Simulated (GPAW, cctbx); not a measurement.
# Reading charge transfer from structure factors

AlFe3C, Pm-3m (no. 221), a = 3.7653 Å, b = 3.7653 Å, c = 3.7653 Å, α = 90.00°, β = 90.00°, γ = 90.00°.

| atom | mult. | x | y | z |
| --- | --- | --- | --- | --- |
| Fe1 | 3 | 0 | 1/2 | 1/2 |
| Al1 | 1 | 0 | 0 | 0 |
| C1 | 1 | 1/2 | 1/2 | 1/2 |

The structure was built from the perovskite structure type, with a starting volume within about 10 % of a database entry's, and then relaxed; it need not be the stable form.

Absolute values of the static structure factors of the conventional cell from DFT (PBE, GPAW) against free spherical atoms, in electrons:

```csv
hkl,d (Å),free atoms,crystal
010,3.765,16.58,16.97
011,2.663,7.31,7.25
111,2.174,62.31,62.05
020,1.883,64.29,64.27
021,1.684,11.39,11.45
121,1.537,6.00,5.93
022,1.331,52.47,52.42
122,1.255,9.06,8.99
030,1.255,9.06,8.96
031,1.191,4.91,4.93
```

**Question.** Which way does charge move, and which reflections show it best?

Project each element's phase sum on the total phase. |F| rises if density moves to atoms that scatter in phase and falls if it moves to atoms that scatter against it; the rule is for low angles, since changes of shape take over beyond. Where all elements are in phase the terms compete, and the compactness of the donor's and the acceptor's density matters too.

| hkl | Fe in phase | Al in phase | C in phase | change (e) | (%) |
| --- | --- | --- | --- | --- | --- |
| 010 | +1.0 | -1.0 | +1.0 | +0.39 | +2.3 |
| 011 | +1.0 | -1.0 | -1.0 | -0.06 | -0.8 |
| 111 | +3.0 | +1.0 | -1.0 | -0.26 | -0.4 |
| 020 | +3.0 | +1.0 | +1.0 | -0.03 | 0.0 |
| 021 | +1.0 | -1.0 | +1.0 | +0.06 | +0.5 |
| 121 | +1.0 | -1.0 | -1.0 | -0.07 | -1.1 |
| 022 | +3.0 | +1.0 | +1.0 | -0.05 | -0.1 |
| 122 | +1.0 | -1.0 | +1.0 | -0.07 | -0.8 |

Low-angle reflections that set elements apart and change by more than 0.05 e: 010, 011 and 111. The signs fit a gain of density on C and a loss on Al. The best witness is 010, +2.3 %, where C enters with +1.0. The real-space density agrees: Voronoi charges Fe +0.02, Al +0.27, C -0.32 e. The shortest bond, Fe–C, has Δρ = +0.09 e/Å³ at its midpoint, on a slope that rises towards one atom. Limits: a ferromagnetic start is the only order tried, and the real ground state may be antiferromagnetic or insulating.

Measured cost of the runs behind these results (AlFe3C), on shared hosts:

| program | run | level | atoms | k-mesh | cutoff | hardware | wall time |
| --- | --- | --- | --- | --- | --- | --- | --- |
| GPAW | relaxation | PBE, spin-polarised | 5 | 5×5×5 | 670 eV | 4 MPI ranks of AMD EPYC 9R14 (Zen 4) | 27 s |
| GPAW | SCF and density | PBE, spin-polarised | 5 | 6×6×6 | 550 eV | 4 MPI ranks of AMD EPYC 9R14 (Zen 4) | 15 s |
| cctbx | structure factors | – | – | – | – | 1 thread of AMD EPYC 9R14 (Zen 4) | 0.24 s |

Each time is that of one step. Some steps read the files of earlier runs, which need not all be listed here.

[Outputs are excerpts: Python notices, other lines and further rows are left out; steps that failed or that the build refused (PBEsol, TPSS) are not shown.]

[Logs are printed without paths, hosts, clocks, repeated set-up lines and the standing remarks that a program may print on its own settings, such as how far it seeks lower states.]
